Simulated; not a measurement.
# ZrSeS monolayer, Janus: modes against uniaxial strain along a, the zigzag direction, with the width clamped, part 2 of 3

Wanted: the shifts of the zone-centre modes of ZrSeS monolayer, Janus with strain.

DFT PBEsol, scalar-relativistic, plane waves, PAW; PAW set soft_1.

So far. Step 4 (Relaxation): Little changed from the start: no atom moved by 0.005 Å and no cell edge by 0.1 %.

**5. Tight relaxation**

Phonons need small forces and stress, so the relaxation is finished with tight tolerances on 12×12×1 k points.

input.yaml

```yaml
crystal:
  lattice:
    - [3.6863691392, 0.0, 0.0]
    - [-1.8431845696, 3.1924893223, 0.0]
    - [0.0, 0.0, 30.0]
  atoms:
    - { symbol: Zr, position: [0.0, 0.0, 0.3349255223] }
    - { symbol: S, position: [0.3333333333, 0.6666666667, 0.3812351348] }
    - { symbol: Se, position: [0.6666666667, 0.3333333333, 0.2805060096] }
  periodic: [true, true, false]
kpoints:
  mp_grid: { grid: [12, 12, 1] }
hamiltonian:
  xc: pbesol
  pseudopotentials: { kind: paw, paw: { folder: soft_1 }, xc_functional: pbe }
scf:
  occupations: { method: fixed }
output:
  forces: true
  stress: true
  eigenvalues: true
  write_density: true
  write_potential: true
  elf: true
  volumetric_format: npy
relax:
  adjacent_minimum: "off"
  f_tol: 0.001
  max_steps: 60
  cell: { stress_2d_tol: 0.002 }
```

The run is started by

```bash
dft run input.yaml --threads 4 --pin off --max-ram 16384MiB --backend cpu --events-out ev --progress --plain --runs-dir out
```

Numbers of over 12 decimals in the logs are rounded to 6 here.

What it wrote:

```text
[...]
Crystal: 3 atoms, lattice volume = 353.061 Å³
Basis set: ecut = 420 eV, 6905 PW (Γ), exchange–correlation on 50×50×432 points (8 copies of the dense FFT grid, shifted against one another)
Bands: 21, of which v1, the nominal top of the filled ones, is band 17 counted from 1 (16 counted from 0)
Symmetry: 6 space group operations
[...]
k-points: 19 of 144 (time reversal used)
[...]
k-point 18: bands = [... 13 lower, -9.2858, -8.0902, -7.8777, -7.8117, -3.8111, -3.2924, -3.0386, -1.0919]
--- Relaxed structure (4 steps of the walk, 4 accepted, 1 SCFs on fresh bases) ---
[...]
cell:  # Å, volume = 352.8626 Å³
    - [3.685334, 0.0, 0]
    - [-1.842667, 3.191593, 0]
    - [0, 0, 30.0]
  atoms:
    - { symbol: Zr, position: [0, 0, 0.334928] }
    - { symbol: S, position: [0.333333, 0.666667, 0.381258] }
    - { symbol: Se, position: [0.666667, 0.333333, 0.280480] }
[key lines of the parts left out:]
SCF converged after 11 iterations
Free energy (F): -10442.102362 eV
Fermi energy:    -5.784075 eV
P = ½ c Tr σ = -0.0003 N/m
```

The job ended after 26 s (4 threads of Arm Neoverse V1, shared host; peak memory 0.68 GiB; 1.7 min of CPU time).

Little changed from the start: no atom moved by 0.005 Å and no cell edge by 0.1 %.

Numbers from this step:

```yaml
gap_on_the_k_mesh: 0.5727 eV
area_per_atom: 3.921 Å²
```

Electrostatic potential energy in the ac plane at fractional y = 0.333, with atoms of Se within 0.2 Å of it. With pseudopotentials it is smooth inside the atoms' cores, unlike the true potential.

Ten even steps from '_' (-12 eV) to '@' (0 eV), each cell a mean:
```
@@@@@@@@@@@@@@@@@@@@@@@@@@@@
@@@@@@@@@@@@@@@@@@@@@@@@@@@@
@@@@@@@@@@@@@@@@@@@@@@@@@@@@
@@@@@@@@@@@@@@@@@@@@@@@@@@@@
@@@@@@@@@@@@@@@@@@@@@@@@@@@@
@@@@@@@@@@@@@@@@@@@@@@@@@@@@
@@@@@@@@@@@@@@@@@@@@@@@@@@@@
@@@@@@@@@@@@@@@@@@@@@@@@@@@@
@@@@@@@@@@@@@@@@@@@@@@@@@@@@
@@@@@@@@@@@@@@@@@@@@@@@@@@@@
@@@@@@@@@@@@@@@@@@@@@@@@@@@@
@@@@@@@@@@@@@@@@@@@@@@@@@@@@
@@@@@@@@@@@@@@@@@@@@@@@@@@@@
@@@@@@@@@@@@@@@@@@@@@@@@@@@@
**++==++**##%%%%@@@@@@@@%%##
::______..--++**########**==
--::::::----::....::::..::--
##%%%%%%##==..__--====____::
@@@@@@@@@@@@@@%%%%%%%%%%@@@@
@@@@@@@@@@@@@@@@@@@@@@@@@@@@
@@@@@@@@@@@@@@@@@@@@@@@@@@@@
@@@@@@@@@@@@@@@@@@@@@@@@@@@@
@@@@@@@@@@@@@@@@@@@@@@@@@@@@
@@@@@@@@@@@@@@@@@@@@@@@@@@@@
```
Columns run along a (3.7 Å; values clipped at the 3rd and 97th percentile), rows up along c (30.0 Å). Atoms in or near the plane, at fractional coordinates: Se at (0.67, 0.28).

ELF in the ac plane at fractional y = 0.333, with atoms of Se within 0.2 Å of it. It is the smooth field of the valence electrons, not physical close to the nuclei.

Ten even steps from '_' (0.00) to '@' (0.79), each cell a mean:
```
____________________________
____________________________
____________________________
____________________________
____________________________
____________________________
____________________________
____________________________
____________________________
____________________________
____________________________
____________________________
____________________________
::------::..______________..
%%@@@@@@%%##==..______..--++
--======----::::::::::::::::
==::....--++##%%######%%%%**
##--..::++@@@@@@##++**%%@@@@
::______..--++##%%%%%%##**==
__________________..________
____________________________
____________________________
____________________________
____________________________
```
Columns run along a (3.7 Å), rows up along c (30.0 Å). Atoms in or near the plane, at fractional coordinates: Se at (0.67, 0.28).

Valence density in the ac plane at fractional y = 0.333, with atoms of Se within 0.2 Å of it. It is the smooth field of the valence electrons, not physical close to the nuclei.

Ten steps, logarithmic in the rise over the least value, from '_' (0 e/Å³) to '@' (19 e/Å³), each cell a mean:
```
____________________________
____________________________
____________________________
____________________________
____________________________
____________________________
____________________________
____________________________
____________________________
____________________________
____________________________
____________________________
____________________________
____________________________
....::::....______________..
..::::::::....__________....
............::--++**++--::::
..______....--==%%@@@@**--::
__________________..________
____________________________
____________________________
____________________________
____________________________
____________________________
```
Columns run along a (3.7 Å), rows up along c (30.0 Å). Atoms in or near the plane, at fractional coordinates: Se at (0.67, 0.28).

The largest force component left is 0.099 meV/Å, within the tolerances set.

**6. Zone-centre response at rest**

Phonons follow from the second derivative of the energy, found here by linear response.

The modes at rest are the reference of the series.

input.yaml, the sections that differ from step 5:

```yaml
crystal:
  lattice:
    - [3.685334151, 0.0, 0.0]
    - [-1.8426670755, 3.1915929962, 0.0]
    - [0.0, 0.0, 30.0]
  atoms:
    - { symbol: Zr, position: [0.0, 0.0, 0.3349282258] }
    - { symbol: S, position: [0.3333333333, 0.6666666667, 0.3812583963] }
    - { symbol: Se, position: [0.6666666667, 0.3333333333, 0.2804800446] }
  periodic: [true, true, false]
output:
  eigenvalues: true
phonons:
  method: dfpt
# kpoints, hamiltonian, scf: as in step 5
# relax: removed
```

What it wrote:

```text
[...]
Crystal: 3 atoms, lattice volume = 352.863 Å³
Basis set: ecut = 420 eV, 6905 PW (Γ), exchange–correlation on 50×50×432 points (8 copies of the dense FFT grid, shifted against one another)
Bands: 21, of which v1, the nominal top of the filled ones, is band 17 counted from 1 (16 counted from 0)
Symmetry: 6 space group operations
k-points: 43 of 144 (irreducible under 2 space group operations, time reversal used)
[...]
SCF iter   1: F=—  HF=-10442.752225 eV  |F-HF|=—  |Δ(HF+E_count)|=         —  Δρ=1.92e-2  dr2=2.04e0  ethr=3.10e-3  ⟨swp⟩=7.5  Hψ=5307  notcnv=0  defer=83
[...]
SCF iter  14: F=-10442.102362 eV  HF=-10442.102362 eV  |F-HF|=2.18e-11  |Δ(HF+E_count)|=  3.64e-11  Δρ=2.80e-8  dr2=3.62e-12  ethr=1.00e-12  ⟨swp⟩=7.7  Hψ=5264  notcnv=0
SCF 1 converged in 14 iterations: F = -10442.102362 eV  dr2 = 3.62e-12
[...]
DFPT response loops at Γ: preconditioner auto → none (the input reference at scf.mixing.eps_inf says where Resta's filter doesn't serve); β = 0.50; Broyden in place of MSR1
SCF converged after 14 iterations
Free energy (F): -10442.102362 eV
[...]
Internal energy: -10442.102362 eV  (E = F + TS)
E sigma→0 (E₀):  -10442.102362 eV
Fermi energy:    -5.784075 eV
[...]
--- Band table (eV; the first three rows and the last of 43) ---
  k-point 0: bands = [... 13 lower, -8.7145, -7.0440, -5.7841, -5.7841, -4.5881, -4.5881, -3.8033, -0.9779]
  k-point 1: bands = [... 13 lower, -8.6771, -6.8826, -6.3420, -6.0402, -4.5059, -4.2941, -3.6568, -1.4260]
  k-point 2: bands = [... 13 lower, -8.5889, -7.4276, -6.5780, -6.4451, -4.6090, -3.7939, -3.3662, -1.8407]
  k-point 42: bands = [... 13 lower, -8.7139, -8.2212, -8.0546, -7.2653, -4.0505, -3.5106, -2.7295, -1.5642]
--- Phonons (Γ-DFPT): 6 representative perturbations + reference, on 43 of 144 k-points (Σ response iterations 28) ---
  k mesh reduced under 2 symmetry operations, with k and −k counted as one. Each operation leaves every solved perturbation unchanged. A smaller set is not used because it would not reduce the number of displacements times k-points to solve
  ASR residual: 5.051e-5 → 0.000e0 eV/Å²; symmetrization residual: 2.069e-5 eV/Å²
  ASR residual per site (eV/Å²): 2.36e-5 5.05e-5 1.25e-5
  Γ frequencies (cm⁻¹): 0.00 0.00 0.00 116.59 116.59 223.06 223.06 227.61 319.45
  non-analytic LO–TO correction: not included (Born effective charges unavailable; polar crystals: no LO–TO splitting at Γ)
```

Elapsed: 83 s, on 4 threads; peak memory 1.5 GiB.

Numbers from this step:

- sum-rule residual before enforcement: 5.05e-5 eV/Å²
- point group: 3m
- highest optical mode at the zone centre (no LO-TO term): 319.4 cm⁻¹
- lowest optical zone-centre mode: 116.6 cm⁻¹

Without the LO-TO term. Patterns of degenerate modes are one choice out of their space. The modes at Γ (shares of kinetic energy by element, %):

| mode | frequency (cm⁻¹) | symmetry | Zr % | S % | Se % |
| --- | --- | --- | --- | --- | --- |
| 1 | 0.0 | acoustic | 45 | 16 | 39 |
| 2 | 0.0 | acoustic | 45 | 16 | 39 |
| 3 | 0.0 | acoustic | 45 | 16 | 39 |
| 4 | 116.6 | E | 48 | 0 | 52 |
| 5 | 116.6 | E | 48 | 0 | 52 |
| 6 | 223.1 | E | 7 | 84 | 9 |
| 7 | 223.1 | E | 7 | 84 | 9 |
| 8 | 227.6 | A1 | 22 | 18 | 60 |
| 9 | 319.4 | A1 | 33 | 66 | 1 |

Displacements in mode 5 (116.6 cm⁻¹), the largest set to 1:
```
Zr1  0.00 -0.90  0.00
S2   0.00  0.10  0.00
Se3  0.00  1.00  0.00
```

Displacements in mode 9 (319.4 cm⁻¹), the largest set to 1:
```
Zr1  0.00  0.00 -0.42
S2   0.00  0.00  1.00
Se3  0.00  0.00  0.08
```

Before it was imposed, the acoustic sum rule was missed by 5.1e-5 eV/Å². Small misses are needed for a sound result but don't prove that mesh and cutoff are converged. The lowest optical mode is real, 117 cm⁻¹.

**7. A member of the series: uniaxial strain of +5 % along a, the zigzag direction, with the width clamped**

The cell takes a uniaxial strain of +5 % along a, the zigzag direction, with the width clamped. The cell is held, and the atoms relax in it.

input.yaml, the sections that differ from step 6:

```yaml
crystal:
  lattice:
    - [3.8696008585, 0.0, 0.0]
    - [-1.9348004293, 3.1915929962, 0.0]
    - [0.0, 0.0, 30.0]
  atoms:
    - { symbol: Zr, position: [-0.0009013048, -0.0018026096, 0.3350157876] }
    - { symbol: S, position: [0.3367757778, 0.6735515556, 0.3800501952] }
    - { symbol: Se, position: [0.664125527, 0.3282510539, 0.2816006839] }
  periodic: [true, true, false]
scf:
  occupations: { method: gaussian, width: 0.02 }
output:
  forces: true
  stress: true
  eigenvalues: true
relax:
  adjacent_minimum: "off"
  f_tol: 0.001
  max_steps: 60
# kpoints, hamiltonian: as in step 6
# phonons: removed
```

What it wrote:

```text
[...]
F+E_penalty+E_count = -10442.04181368 eV   max|allowed force component| = 3.394e-5 eV/Å
  cell:  # Å, volume = 370.5057 Å³
    - [3.8696008585, 3.0310866548369143e-11, 0.0]
    - [-1.934800429275, 3.191593, 0.0]
    - [0.0, 0.0, 30.0]
  atoms:
    - { symbol: Zr, position: [-0.0011713, -0.0023426, 0.335045] }
    - { symbol: S, position: [0.337588, 0.675176, 0.379742] }
    - { symbol: Se, position: [0.663583, 0.327167, 0.281879] }
[key lines of the parts left out:]
SCF converged after 6 iterations
Free energy (F): -10442.041814 eV
Fermi energy:    -5.490084 eV
P = ½ c Tr σ = -1.9210 N/m
```

Wall time 56 s (4 threads); peak memory 0.82 GiB.

The steps of the relaxation:

| step | energy less that of the first step (eV) | largest force component (eV/Å) |
| --- | --- | --- |
| 1 | 0.0000 | 0.0911 |
| 2 | 0.0014 | 0.1748 |
| 3 | -0.0009 | 0.0081 |
| 4 | -0.0009 | 0.0047 |
| 5 | -0.0009 | 0.0016 |
| 6 | -0.0009 | 0.0000 |

Relaxation step 2 was tried and not accepted.

Forces are held to the 2 operations that the run works with; a distortion that breaks them can't arise in this run.

The atoms that moved most (Å):

| atom | dx | dy | dz | length |
| --- | --- | --- | --- | --- |
| S2 | 0.000 | 0.005 | -0.009 | 0.011 |
| Se3 | 0.000 | -0.003 | 0.008 | 0.009 |

The relaxed structure:

```xyz
3
Lattice="3.8696 0.0000 0.0000 -1.9348 3.1916 0.0000 0.0000 0.0000 30.0000" Properties=species:S:1:pos:R:3
Zr    0.0000   -0.0075   10.0514
S     0.0000    2.1549   11.3923
Se    1.9348    1.0442    8.4564
```

Numbers from this step:

* gap on the k-mesh: 0.7305 eV
* area per atom: 4.117 Å²

The largest force component left is 0.034 meV/Å.

**8. Modes of this member: uniaxial strain of +5 % along a, the zigzag direction, with the width clamped**

The zone-centre modes follow for uniaxial strain of +5 % along a, the zigzag direction, with the width clamped.

input.yaml, the sections that differ from step 7:

```yaml
crystal:
  lattice:
    - [3.8696008585, 0.0, 0.0]
    - [-1.9348004293, 3.1915929962, 0.0]
    - [0.0, 0.0, 30.0]
  atoms:
    - { symbol: Zr, position: [-0.0011712988, -0.0023425976, 0.335045404] }
    - { symbol: S, position: [0.3375878775, 0.675175755, 0.379741859] }
    - { symbol: Se, position: [0.6635834213, 0.3271668425, 0.2818794037] }
  periodic: [true, true, false]
scf:
  occupations: { method: fixed }
output:
  eigenvalues: true
phonons:
  method: dfpt
# kpoints, hamiltonian: as in step 7
# relax: removed
```

What it wrote:

```text
zone centre: on kpoints.mp_grid the ground state, and the responses unless they are solved on pairs of k-points, stand on 43 of the mesh's 144 k-points, reduced under 2 symmetry operations, with k and −k counted as one. Each operation leaves every solved displacement unchanged or reverses it
[...]
Crystal: 3 atoms, lattice volume = 370.506 Å³
Basis set: ecut = 420 eV, 7249 PW (Γ), exchange–correlation on 54×54×432 points (8 copies of the dense FFT grid, shifted against one another)
Bands: 21, of which v1, the nominal top of the filled ones, is band 17 counted from 1 (16 counted from 0)
Symmetry: 2 space group operations
k-points: 43 of 144 (time reversal used)
[...]
SCF iter   1: F=—  HF=-10442.736613 eV  |F-HF|=—  |Δ(HF+E_count)|=         —  Δρ=1.95e-2  dr2=2.27e0  ethr=3.10e-3  ⟨swp⟩=7.0  Hψ=5013  notcnv=0  defer=82
[...]
SCF iter  14: F=-10442.041814 eV  HF=-10442.041814 eV  |F-HF|=1.11e-10  |Δ(HF+E_count)|=  7.46e-11  Δρ=5.54e-8  dr2=2.96e-11  ethr=1.00e-12  ⟨swp⟩=20.1  Hψ=8385  notcnv=0
SCF 1 converged in 14 iterations: F = -10442.041814 eV  dr2 = 2.96e-11
[...]
SCF converged after 14 iterations
Free energy (F): -10442.041814 eV
[...]
Internal energy: -10442.041814 eV  (E = F + TS)
E sigma→0 (E₀):  -10442.041814 eV
Fermi energy:    -5.855149 eV
[...]
--- Band table (eV; the first three rows and the last of 43) ---
  k-point 0: bands = [... 13 lower, -8.7671, -6.9364, -6.0968, -5.8551, -4.8861, -4.5758, -3.7726, -1.0998]
  k-point 1: bands = [... 13 lower, -8.9293, -6.7813, -6.3603, -6.3526, -4.5874, -4.5311, -3.6438, -1.4762]
  k-point 2: bands = [... 13 lower, -8.8879, -7.3761, -6.7828, -6.4738, -4.6031, -4.0790, -3.4184, -1.8905]
  k-point 42: bands = [... 13 lower, -8.7458, -8.2606, -7.9289, -7.1917, -4.1279, -3.5586, -3.3330, -1.6193]
[...]
ASR residual: 9.864e-5 → 0.000e0 eV/Å²; symmetrization residual: 4.039e-6 eV/Å²
  ASR residual per site (eV/Å²): 5.59e-5 9.86e-5 1.94e-5
  Γ frequencies (cm⁻¹): 0.00 0.00 0.00 106.72 116.82 215.51 218.14 220.20 302.45
[...]
```

Elapsed: 2 min, on 4 threads; peak memory 1.6 GiB; 7.9 min of CPU time.

Numbers from this step:

| Property | Result |
| --- | --- |
| sum-rule residual before enforcement | 9.86e-5 eV/Å² |
| point group | m |
| highest optical mode at the zone centre (no LO-TO term) | 302.4 cm⁻¹ |
| lowest optical zone-centre mode | 106.7 cm⁻¹ |

Without the LO-TO term. Patterns of degenerate modes are one choice out of their space. Modes at Γ, with each element's share of the kinetic energy:

| mode | frequency (cm⁻¹) | symmetry | Zr % | S % | Se % |
| --- | --- | --- | --- | --- | --- |
| 1 | 0.0 | acoustic | 45 | 16 | 39 |
| 2 | 0.0 | acoustic | 45 | 16 | 39 |
| 3 | 0.0 | acoustic | 45 | 16 | 39 |
| 4 | 106.7 | A'' | 49 | 1 | 50 |
| 5 | 116.8 | A' | 50 | 1 | 50 |
| 6 | 215.5 | A'' | 5 | 84 | 11 |
| 7 | 218.1 | A' | 15 | 46 | 39 |
| 8 | 220.2 | A' | 13 | 55 | 32 |
| 9 | 302.4 | A' | 33 | 67 | 1 |

The lowest optical mode is real, 107 cm⁻¹, and the highest lies at 302.4 cm⁻¹.

Between step 6 and this run (strain 5 %) the value for the highest optical mode at the zone centre (no LO-TO term) moves from 319 cm⁻¹ to 302 cm⁻¹ (-5 %).

**9. Relaxation of a member: uniaxial strain of -3 % along a, the zigzag direction, with the width clamped**

The cell takes a uniaxial strain of -3 % along a, the zigzag direction, with the width clamped. The cell is held, and the atoms relax in it.

input.yaml, the sections that differ from step 8:

```yaml
crystal:
  lattice:
    - [3.5747741265, 0.0, 0.0]
    - [-1.7873870632, 3.1915929962, 0.0]
    - [0.0, 0.0, 30.0]
  atoms:
    - { symbol: Zr, position: [0.0004093134, 0.0008186267, 0.334899931] }
    - { symbol: S, position: [0.3314772925, 0.6629545851, 0.3818485401] }
    - { symbol: Se, position: [0.6681133941, 0.3362267882, 0.2799181956] }
  periodic: [true, true, false]
scf:
  occupations: { method: gaussian, width: 0.02 }
output:
  forces: true
  stress: true
  eigenvalues: true
relax:
  adjacent_minimum: "off"
  f_tol: 0.001
  max_steps: 60
# kpoints, hamiltonian: as in step 8
# phonons: removed
```

What it wrote:

```text
[...]
Crystal: 3 atoms, lattice volume = 342.277 Å³
Basis set: ecut = 420 eV, 6639 PW (Γ), exchange–correlation on 48×50×432 points (8 copies of the dense FFT grid, shifted against one another)
Bands: 21, of which v1, the nominal top of the filled ones, is band 17 counted from 1 (16 counted from 0)
Symmetry: 2 space group operations
[...]
--- Relaxed structure (6 steps of the walk, 5 accepted, 0 SCFs on fresh bases) ---
  F+E_penalty+E_count = -10442.07700710 eV   max|allowed force component| = 3.230e-5 eV/Å
  cell:  # Å, volume = 342.2767 Å³
    - [3.5747741265, -2.8001363828608984e-11, 0.0]
    - [-1.787387, 3.191593, 0.0]
    - [0.0, 0.0, 30.0]
  atoms:
    - { symbol: Zr, position: [0.000604402, 0.0012088, 0.334890] }
    - { symbol: S, position: [0.330515, 0.661030, 0.382140] }
    - { symbol: Se, position: [0.668880, 0.337761, 0.279637] }
[key lines of the parts left out:]
SCF converged after 6 iterations
Free energy (F): -10442.077007 eV
Fermi energy:    -5.433632 eV
P = ½ c Tr σ = 1.4174 N/m
```

The job ended after 52 s (4 threads; peak memory 0.78 GiB; 3.4 min of CPU time).

Step by step:

| step | energy less that of the first step (eV) | largest force component (eV/Å) |
| --- | --- | --- |
| 1 | 0.0000 | 0.1028 |
| 2 | 0.0011 | 0.1915 |
| 3 | -0.0011 | 0.0110 |
| 4 | -0.0011 | 0.0049 |
| 5 | -0.0011 | 0.0013 |
| 6 | -0.0011 | 0.0000 |

Relaxation step 2 was tried and not accepted.

The run keeps the 2 symmetry operations that it works with, so distortions that break them were not tested.

The atoms that moved most (Å):

| atom | dx | dy | dz | length |
| --- | --- | --- | --- | --- |
| S2 | 0.000 | -0.006 | 0.009 | 0.011 |
| Se3 | 0.000 | 0.005 | -0.008 | 0.010 |

The relaxed structure:

```xyz
3
Lattice="3.5748 0.0000 0.0000 -1.7874 3.1916 0.0000 0.0000 0.0000 30.0000" Properties=species:S:1:pos:R:3
Zr    0.0000    0.0039   10.0467
S     0.0000    2.1097   11.4642
Se    1.7874    1.0780    8.3891
```

Numbers from this step:

```
gap on the k-mesh : 0.2238 eV
area per atom     : 3.803 Å²
```

The largest force component left is 0.032 meV/Å.

(Continued in part 3 of 3.)

[Logs are printed without paths, hosts, clocks, repeated set-up lines and the standing remarks that a program may print on its own settings, such as how far it seeks lower states.]

[Hosts, paths, dates, database ids (printed as entryN), source tags and the programs' standing remarks are cut or masked in the printed files.]
